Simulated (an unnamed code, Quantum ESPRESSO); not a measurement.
## Co (001), hcp: biaxial strain and the free axis

A thin film takes the in-plane lattice of its substrate and is free along the normal. How do the free axis and the stress follow the misfit? The strained cell has c along the film normal; unstrained it is a = 2.4567 Å, b = 2.4567 Å, c = 3.9682 Å, α = 90.00°, β = 90.00°, γ = 120.00°, with 2 atoms.

Calculated with the unnamed code, PBEsol, PAW files of the set soft_1, cutoff 600 eV, Fermi–Dirac smearing 0.05 eV, k-mesh 20×20×11, ferromagnetic start, no spin-orbit coupling.

Relaxed positions at 0 %:

```
atom       x       y       z
  Co  0.3333  0.6667  0.7500
  Co  0.6667  0.3333  0.2500
```

| ε∥ (%) | a (Å) | c (Å) | ε⊥ (%) | σ (GPa, tension positive) |
| --- | --- | --- | --- | --- |
| −3 | 2.3830 | 4.0372 | 1.740 | −19.02 |
| −2 | 2.4076 | 4.0132 | 1.135 | −12.08 |
| −1 | 2.4322 | 3.9903 | 0.556 | −5.75 |
| 0 | 2.4567 | 3.9682 | 0.000 | −0.01 |
| 1 | 2.4813 | 3.9464 | −0.550 | 5.13 |
| 3 | 2.5304 | 3.9021 | −1.666 | 13.65 |

**Question.** A film of this kind shows the reflection with d = c/4 at 2θ = 103.467° (Cu Kα1, λ = 1.5406 Å). What are its in-plane strain and stress?

Least squares with y = y0 + y1 ε + y2 ε² (ε in %) gives ε⊥ = −0.003 + (−0.5652) ε + (0.0042) ε² and σ = −0.01 + (5.444) ε + (−0.297) ε² GPa. The linear terms put the ratio of free to applied strain at −0.565 and the biaxial modulus at 544 GPa.

Bragg's law gives c = 4λ/(2 sin θ) = 3.9244 Å, so ε⊥ = −1.103 %. Solving the quadratic for the root near zero gives ε∥ = 1.98 % and σ = 9.59 GPa. The run was made at +2 % and its stress is 9.68 GPa.

With c as the unique axis, zero normal stress gives ε⊥/ε∥ = −2C13/C33 for relaxed atoms, so 2C13/C33 is about 0.57.

The negative ε² term means that the crystal stiffens in compression and softens in tension.

The same fit over all rows at other levels or in other programs gives the strain ratio = −0.572 with PBEsol (Quantum ESPRESSO, GBRV), −0.571 with PBEsol (Quantum ESPRESSO, PseudoDojo) and −0.581 with LDA (Quantum ESPRESSO, GBRV).

Wall times in the study that this comes from, which may hold more runs than are used here (cell relaxation, Co, 2 atoms, k-mesh 20×20×11), on shared hosts:

| program | level | cutoff | hardware | runs | wall time |
| --- | --- | --- | --- | --- | --- |
| unnamed code | PBEsol, spin-polarised | 600 eV | 3 threads of Intel Xeon at 2.80GHz (Skylake/Cascade Lake) | 8 | 38 s to 2 min each |

[Logs are printed without paths, hosts, clocks, repeated set-up lines and the standing remarks that a program may print on its own settings, such as how far it seeks lower states.]

[This study's Quantum ESPRESSO runs used version 7.5.]
